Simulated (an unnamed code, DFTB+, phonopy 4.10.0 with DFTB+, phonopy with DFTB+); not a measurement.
# CsNa (Pm-3m): a ladder of cost for phonons, part 3 of 4

What does a cheap method lose on the vibrations of CsNa (Pm-3m)?

unnamed code; DFT PBE, scalar-relativistic, plane waves, PAW (first level; the others are named where they enter).

So far, highest frequency (cm⁻¹): step 6 (reference phonons by linear response, PBE) 75.5; step 9 (force constants by phonopy, DFTB+ GFN1-xTB (own cell)) 127.

The structure was built from a prototype and need not be the compound's stable phase.

### Step 10. The two compared: unnamed-code PBE and DFTB+ GFN1-xTB (own cell)

Modes are matched by rank at each shared wavevector, so modes of unlike symmetry can be paired where their order differs.

Worked out from the results:

| Item | Value |
| --- | --- |
| root-mean-square difference | 42.22 cm⁻¹ |
| largest difference | 67.49 cm⁻¹ |
| root-mean-square difference on the path | 39.4 cm⁻¹ |
| largest difference on the path | 67.4 cm⁻¹ |

The 12 of 21 modes that differ most. Frequencies side by side:

```
q (reciprocal lattice)  mode  unnamed PBE (cm⁻¹)  DFTB+ GFN1-xTB (own cell) (cm⁻¹)
                 0 0 0     4              75.52                             127.2
                 0 0 0     5              75.52                             127.2
                 0 0 0     6              75.52                             127.2
              0 0 -0.5     4              47.46                               115
              0 0 -0.5     5              69.42                             117.5
              0 0 -0.5     6              69.42                             117.5
           0 -0.5 -0.5     4              66.22                             120.1
           0 -0.5 -0.5     5              66.22                             124.9
           0 -0.5 -0.5     6              73.55                             124.9
        -0.5 -0.5 -0.5     4              56.96                             113.8
        -0.5 -0.5 -0.5     5              56.96                             113.8
        -0.5 -0.5 -0.5     6              56.96                             113.8
```

Lines: unnamed-code PBE. Phonon branches along the path, in cm⁻¹:

```
  point  branch 1  branch 2  branch 3  branch 4  branch 5  branch 6
      Γ         0         0         0        76        76        76
halfway        18        18        22        65        73        73
      X        27        27        38        48        69        69
halfway        16        26        28        59        68        72
      M         9         9        24        66        66        74
halfway         5        22        34        61        70        72
      Γ         0         0         0        76        76        76
halfway        23        23        31        64        67        67
      R        40        40        40        57        57        57
halfway        18        30        34        60        64        69
      X        27        27        38        48        69        69
      R        40        40        40        57        57        57
halfway        27        27        33        63        63        66
      M         9         9        24        66        66        74
```

The same for DFTB+ GFN1-xTB (own cell):

```
point  branch 1  branch 2  branch 3  branch 4  branch 5  branch 6
    Γ         0         0         0       127       127       127
    X        39        49        49       115       118       118
    M        12        12        46       120       125       125
    Γ         0         0         0       127       127       127
    R        51        51        51       114       114       114
    X        39        49        49       115       118       118
    R        51        51        51       114       114       114
    M        12        12        46       120       125       125
```

The first set of phonon branches as a text plot (rows in cm⁻¹):

```
    124 |
    118 |
    113 |
    107 |
    101 |
     95 |
     89 |
     84 |
     78 |**                     ****
     72 | ***********************  *****             *****    ***
     66 |   *     *************       ******      ******    *****
     60 |    *      **    ***             ***** ******     ***
     54 |     *   **                           *      *   *
     49 |      ***                                     ***
     43 |                                      *          *
     37 |      ****                        **** ****   ******
     31 |     *    *       ***        *******    ******     ***
     25 |    **************** *      *  ***       *    ***   * **
     20 |   **     * *   *   ***    *  *           ** *       *
     14 |  *        *** *      **     *              *         *
      8 | *           *******   ** ***                          *
      2 |*                   *******
     -4 |
     -9 |
         Γ      X      M          Γ            R         R      M
```

Differences on the mesh leave out the acoustic modes at Γ and count each listed wavevector once.

The largest difference on the solved modes is 67.5 cm⁻¹, 89 % of the first level's highest frequency, between 47 and 115 cm⁻¹ as paired by rank.

### Step 11. Displaced cells, DFTB+ GFN2-xTB

Extended tight binding keeps a minimal basis and fitted matrix elements, to save cost against DFT; its parameters were fitted to molecules.

This step: GFN2-xTB tight binding, periodic (DFTB+ 25.1).

File forces.py:

```python
import os
import numpy as np
from ase.io import read, write
from ase.units import Rydberg
from ase.calculators.dftb import Dftb
from glob import glob

def calculator(label):
    return Dftb(label=label, directory=label, kpts={'size': (4, 4, 4), 'gamma': True}, Hamiltonian_='xTB', Hamiltonian_Method='GFN2-xTB', Hamiltonian_SCCTolerance=1e-8, Hamiltonian_MaxSCCIterations=200, Hamiltonian_Filling='Fermi { Temperature [K] = 1160 }', Hamiltonian_Mixer='Broyden { MixingParameter = 0.1 }')

forces = []
for name in sorted(glob('POSCAR-*')):
    atoms = read(name, format='vasp')
    atoms.calc = calculator(name.replace('POSCAR', 'disp'))
    forces.append(atoms.get_forces())
    print(name, 'energy', round(atoms.get_potential_energy(), 6), 'eV  largest force', round(float(abs(forces[-1]).max()), 5), 'eV/A', flush=True)
np.save('forces.npy', np.array(forces))
```

File POSCAR:

```
Cs Na
 1.0000000000000000
     5.2006766094936490    0.0000000000000000   -0.0000000000000000
     0.0000000000000000    5.2006766094936490    0.0000000000000000
    -0.0000000000000000    0.0000000000000000    5.2006766094936490
 Cs  Na 
   1   1
Direct
 -0.0000000000000000 -0.0000000000000000  0.0000000000000000
  0.4999999999999999  0.4999999999999999  0.4999999999999999
```

File displace.py:

```python
import phonopy
from phonopy.interface.calculator import read_crystal_structure, write_supercells_with_displacements
cell, info = read_crystal_structure('POSCAR', interface_mode='vasp')
ph = phonopy.Phonopy(cell, supercell_matrix=[2, 2, 2], primitive_matrix='P')
ph.generate_displacements(distance=0.03)
write_supercells_with_displacements('vasp', ph.supercell, ph.supercells_with_displacements)
ph.save('phonopy_disp.yaml')
print(len(ph.supercells_with_displacements), 'displaced supercells of', len(ph.supercell), 'atoms')
```

Run with:

```console
python displace.py
OMP_NUM_THREADS=2 python forces.py
```

Output:

```text
POSCAR-001 energy -80.156342 eV  largest force 0.00576 eV/A
POSCAR-002 energy -80.156271 eV  largest force 0.00256 eV/A
```

The largest force components lie between 0.0026 and 0.0058 eV/Å; forces this small want a tight SCF.

### Step 12. Force constants by phonopy, DFTB+ GFN2-xTB

File phonons.py:

```python
import numpy as np
import phonopy

ph = phonopy.load('phonopy_disp.yaml', produce_fc=False, is_nac=False)
f = np.load('forces.npy')
ph.forces = f - f.mean(axis=1, keepdims=True)
ph.produce_force_constants()
ph.symmetrize_force_constants()
ph.run_mesh([2, 2, 2], is_gamma_center=True)
m = ph.get_mesh_dict()
for q, w, x in zip(m['qpoints'], m['weights'], m['frequencies']):
    print('q', np.round(q, 4), 'weight', w, 'THz', np.round(x, 3))
ph.run_mesh([15, 15, 15], is_gamma_center=True)
ph.run_thermal_properties(temperatures=[100, 300], cutoff_frequency=0.05)
for t, F, S, C in zip(*ph.thermal_properties.thermal_properties):
    print(f'T {t:.0f} K  F {F:.3f} kJ/mol  S {S:.3f} J/K/mol  Cv {C:.3f} J/K/mol')
```

Run with:

```console
python phonons.py
```

Output:

```text
<dir> DeprecationWarning: get_mesh_dict() is deprecated. Use the mesh property to access the Mesh result object; its qpoints, weights, frequencies, eigenvectors, and group_velocities attributes replace the dict keys.
  m = ph.get_mesh_dict()
q [0. 0. 0.] weight 1 THz [-0.925 -0.925 -0.925 -0.     0.     0.   ]
q [-0.5  0.   0. ] weight 3 THz [-1.212 -1.212 -0.362 -0.362 -0.326  0.946]
q [-0.5 -0.5  0. ] weight 3 THz [-1.192 -0.978 -0.978 -0.315  0.951  0.951]
q [-0.5 -0.5 -0.5] weight 1 THz [-0.998 -0.998 -0.998  0.396  0.396  0.396]
T 100 K  F -1.623 kJ/mol  S 29.148 J/K/mol  Cv 12.691 J/K/mol
T 300 K  F -9.104 kJ/mol  S 43.165 J/K/mol  Cv 12.793 J/K/mol
```

Worked out from the results:

```yaml
share_of_modes_beyond_3i_cm_minus1_on_the_dense_interpolated_mesh: 0.7434
lowest_frequency_on_the_path: -40.41 cm⁻¹
highest_optical_zone_centre_mode_no_lo_to_term: -30.87 cm⁻¹
lowest_optical_zone_centre_mode: -30.87 cm⁻¹
lowest_mode_on_the_q_mesh_acoustic_ones_at_the_zone_centre_apart: -40.41 cm⁻¹
```

No LO-TO term; unit eigenvectors of the mass-weighted matrix. Modes at Γ, with each element's share of the kinetic energy (negative means imaginary):

```
mode  frequency (cm⁻¹)  symmetry  Cs %  Na %
   1             -30.9       T1u    15    85
   2             -30.9       T1u    15    85
   3             -30.9       T1u    15    85
   4               0.0       T1u    85    15
   5               0.0       T1u    85    15
   6               0.0       T1u    85    15
```

Displacements in mode 3 (-30.9 cm⁻¹), the largest set to 1:
```
Cs1  0.00  0.00 -0.17
Na2  0.00  0.00  1.00
```

Frequencies (cm⁻¹) at each irreducible wavevector; negative means imaginary. Frequencies by wavevector:

```
 q (fractions)  star  mode 1  mode 2  mode 3  mode 4  mode 5  mode 6
         0 0 0     1  -30.87  -30.87  -30.87       0       0       0
      -0.5 0 0     3  -40.41  -40.41  -12.06  -12.06  -10.88   31.57
   -0.5 -0.5 0     3  -39.77  -32.62  -32.62   -10.5   31.71   31.71
-0.5 -0.5 -0.5     1   -33.3   -33.3   -33.3   13.21   13.21   13.21
```

Phonopy, no LO-TO term. The phonon branches at the labelled points (cm⁻¹):

```
    point  branch 1  branch 2  branch 3  branch 4  branch 5  branch 6
        Γ       -31       -31       -31         0         0         0
  halfway       -36       -36       -17       -10       -10        16
        X       -40       -40       -12       -12       -11        32
  halfway       -40       -32       -25       -11        11        32
        M       -40       -33       -33       -10        32        32
  halfway       -38       -28       -22       -11        -2        18
        Γ       -31       -31       -31         0         0         0
  halfway       -33       -24       -24       -15       -15        17
        R       -33       -33       -33        13        13        13
  halfway       -34       -27       -25       -23        -8        29
        X       -40       -40       -12       -12       -11        32
jump to R       -33       -33       -33        13        13        13
  halfway       -33       -33       -26       -25        25        25
        M       -40       -33       -33       -10        32        32
```

The phonon branches as a text plot (rows in cm⁻¹):

```
     31 |      ***********                           *****     **
     28 |     *           *                        **         *
     25 |                  *                      *          *
     22 |    *       *     **                    *          *
     19 |           *                    **     *          *
     15 |   *               **         **  ***
     12 |                     *       *     *****         *
      9 |  *                   *     *     *    ***
      6 |                       *   *
      3 | *                      * *               *
      0 |*                        *       *
     -3 |**                      * *
     -6 |          *            *                *
     -9 |  **                ***    *               *      *
    -12 |    **************** *      *   *           *****      *
    -15 |    *   *           *        * *         *    *       *
    -18 |   *     *                    *              *       *
    -21 |                    *                     * **     *
    -24 |  *       *        * *        **           **       *
    -27 |           *      *   *     **  **       ***       **
    -30 |**          *   ************      *     *** *     *
    -33 | **       *******     **   ****************  *   *******
    -36 |   **    *          **                     ***
    -39 |     ***************                          ***     **
         Γ      X      M          Γ            R        X|R     M
```

Phonopy on the run's constants, 11x11x11 mesh, Gaussian sigma 2.0 cm-1. Table of phonon density of states by wavenumber; read off at these points; values in 1/cm⁻¹/cell:

```
wavenumber (cm⁻¹)       Cs       Na
           -50.00        0        0
           -47.50        0   2.3e-5
           -45.00   1.0e-5  0.00128
           -42.50   2.8e-4   0.0179
           -40.00  0.00268   0.0753
           -37.50   0.0152    0.117
           -36.80   0.0231    0.118
           -35.00   0.0575    0.113
           -32.50    0.102    0.102
           -31.00    0.108   0.0914
           -30.00    0.103   0.0831
           -27.50   0.0814   0.0549
           -25.00   0.0651   0.0376
           -22.50   0.0567   0.0365
           -20.00   0.0692   0.0277
           -17.50   0.0677   0.0143
           -15.00    0.108  0.00953
           -12.50    0.151   0.0131
           -10.00    0.109   0.0152
            -7.50   0.0382   0.0114
            -5.00   0.0110  0.00788
            -2.50  0.00363  0.00345
             0.00  0.00176  0.00213
             2.50  0.00237  0.00266
             5.00  0.00473  0.00464
             7.50   0.0108   0.0140
            10.00   0.0148   0.0197
            12.50   0.0172   0.0237
            15.00   0.0155   0.0294
            17.50   0.0155   0.0376
            20.00   0.0151   0.0395
            22.50   0.0120   0.0437
            25.00   0.0151   0.0631
            26.70   0.0154   0.0698
            27.50   0.0145   0.0687
            30.00   0.0111   0.0633
            32.50  0.00617   0.0392
            35.00  0.00105  0.00712
            37.50   4.5e-5   3.1e-4
            40.00        0   2.0e-6
```

The thermal lines of the log leave the imaginary modes out and are not taken as results.

The top of the spectrum, reached at another wavevector, goes from 76 cm⁻¹ in the first level to 32 cm⁻¹ in the same cell, which was relaxed with PBE and not with GFN2-xTB. An imaginary mode of 40i cm⁻¹ appears.

### Step 13. Side by side: unnamed-code PBE and DFTB+ GFN2-xTB

Modes are paired by rank here, not by symmetry.

Numbers from this step:

```yaml
root_mean_square_difference: 67.39 cm⁻¹
largest_difference: 106.4 cm⁻¹
root_mean_square_difference_on_the_path: 59.4 cm⁻¹
largest_difference_on_the_path: 87.6 cm⁻¹
```

The 12 of 21 modes that differ most. Frequencies side by side:

```
q (reciprocal lattice)  mode  unnamed PBE (cm⁻¹)  DFTB+ GFN2-xTB (cm⁻¹)
                 0 0 0     4              75.52                 -30.87
                 0 0 0     5              75.52                 -30.87
                 0 0 0     6              75.52                 -30.87
              0 0 -0.5     1              27.32                 -40.41
              0 0 -0.5     2              27.32                 -40.41
              0 0 -0.5     4              47.46                 -12.06
              0 0 -0.5     5              69.42                 -10.88
           0 -0.5 -0.5     3              24.36                 -32.62
           0 -0.5 -0.5     4              66.22                  -10.5
        -0.5 -0.5 -0.5     1              40.44                  -33.3
        -0.5 -0.5 -0.5     2              40.44                  -33.3
        -0.5 -0.5 -0.5     3              40.44                  -33.3
```

[end of part 3 of 4]

[Host names and launcher messages were left out of these logs when they were recorded.]

[Logs are printed without paths, hosts, clocks, repeated set-up lines and the standing remarks that a program may print on its own settings, such as how far it seeks lower states.]

[Hosts, paths, dates, database ids (printed as entryN), source tags and the programs' standing remarks are cut or masked in the printed files.]
